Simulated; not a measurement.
# TaN/SiC/TaN: predicting the conductance of a thicker barrier

How it was computed: unnamed code, plane waves with PAW datasets, PBE. Interfaces are relaxed in a short slab (with D3(BJ) where the barrier is layered), set between ideal electrode layers that go on as semi-infinite leads, and the zero-bias conductance G at 300 K comes from T(E) on a typed mesh. The error is the largest of the program's estimates from energy step, mesh, the leads' potential steps and neutrality; its separate bound for narrow resonances between the energies solved isn't counted and can be far larger. The lower electrode is TaN (rock salt 111), the upper TaN (rock salt 111) and the barrier SiC (wurtzite 0001), on a net of side 3.125 Å; d is the distance between the electrodes' last planes.

The runs shown:

```tsv
planes in the barrier	d (Å)	G (S/m²)	error (%)	lead step (meV)
4	7.30	1.35e14	42	22
8	12.35	1.71e13	46	22
12	17.39	1.56e12	42	21
```

**Question.** A further run has 16 planes, d = 22.44 Å. Fit G ∝ exp(−βd) to the rows shown and predict its conductance.

A: Take y = ln G: 32.53, 30.47 and 28.08. The means are d = 12.35 Å and y = 30.36; Σ(Δd Δy) = −22.48 and Σ(Δd)² = 50.90, so the slope is −0.442 Å⁻¹ (β = 0.442 Å⁻¹). At d = 22.44 Å, y = 30.36 − 0.442 × 10.09 = 25.90, or G = 1.78e11 S/m².

Check: The run gave 1.23e11 S/m², with an error estimate of 52 % and a lead step of 21 meV. The prediction is 1.44 times that, too high by 44 %. That lies within the runs' own error estimates, carried through the fit.

**Limits.** The interfaces are ideal, one cell wide, strained to a common net and relaxed from one registry with their symmetry kept. PBE's gaps are too small, so true decay constants are likely larger where the Fermi level lies deep in a gap. No spin-orbit coupling, phonons, disorder or image charges enter. The rows shown are chosen by tests on error estimates (under 100 to 120 %), lead steps (under 150 meV, though the program warns over 25), intact interfaces and, for fits, a steady trend in the rows shown; the data set holds 414 series of this kind, and not all pass.

Measured cost of this study's runs, whether or not they are used above (PBE, cutoff 420 eV), all on 4 threads of Arm Neoverse V1, shared host:

| run | formula | atoms | k-mesh | wall time |
| --- | --- | --- | --- | --- |
| cell relaxation | TaN | 6 | 12×12×4 | 8.1 s |
| relaxation of atoms | TaSiCN | 16 | 8×8×1 | 33 s |
| SCF and transmission | Ta8SiCN7 | 34 | 12×12×1 | 3.3 min |
| SCF and transmission | Ta8Si2C2N7 | 38 | 12×12×1 | 4.1 min |
| SCF and transmission | Ta8Si3C3N7 | 42 | 12×12×1 | 5 min |
| SCF and transmission | Ta8Si4C4N7 | 46 | 12×12×1 | 6.1 min |

[Logs are printed without paths, hosts, clocks, repeated set-up lines and the standing remarks that a program may print on its own settings, such as how far it seeks lower states.]
